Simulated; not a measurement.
### Ti2NO2 MXene monolayer in a perpendicular field

The cell holds 5 atoms: 2 O, 2 Ti and 1 N. Its edges and angles: a = 2.982 Å, b = 2.982 Å, c = 22.405 Å, α = 90.0°, β = 90.0°, γ = 120.0°. Vacuum lies along c.

```xyz
5
Lattice="2.9817 0.0000 0.0000 -1.4909 2.5823 0.0000 0.0000 0.0000 22.4053" Properties=species:S:1:pos:R:3
O     0.0000    1.7215    9.0000
Ti    1.4909    0.8608    9.9429
N     0.0000    0.0000   11.2027
Ti    0.0000    1.7215   12.4624
O     1.4909    0.8608   13.4053
```

```
method                                     : plane-wave DFT, PBE-D4, built-in PAW (and 2 further levels or steps)
program                                    : unnamed code
settings of one run                        : cutoff 420 eV, 18×18×1 k-mesh, smearing width 0.02585 eV, 1 layers, stack Ti2NO2 MXene monolayer
cost                                       : 9 runs, 2.1 min in all on 4 threads of Intel Xeon Platinum 8488C (Sapphire Rapids), shared host (the runs of this entry)
notes                                      : The program’s warnings: xc potential rough in thin density. The first relaxation ran with spin and lost its moment, and the later runs have none; other magnetic states were not tried. The MXene’s terminations sit over the metal atoms of its far layer; the site over carbon or nitrogen, which some compounds prefer, was not run.
gap without field                          : none
work function, upper face                  : 5.75 eV
equivalent conductor thickness, atoms held : 5.45 Å
```

The induced dipole equals that of a perfect conductor 5.45 Å thick, while the outer atoms lie 4.41 Å apart. There is no gap over 0.03 eV, with or without the field.

[Logs are printed without paths, hosts, clocks, repeated set-up lines and the standing remarks that a program may print on its own settings, such as how far it seeks lower states.]

[Hosts, paths, dates, database ids (printed as entryN), source tags and the programs' standing remarks are cut or masked in the printed files.]

[Maps of the electrostatic potential energy from the program leave out the sawtooth potential of an applied field or a dipole correction, so their vacuum need not be flat; planar profiles and work functions include it.]
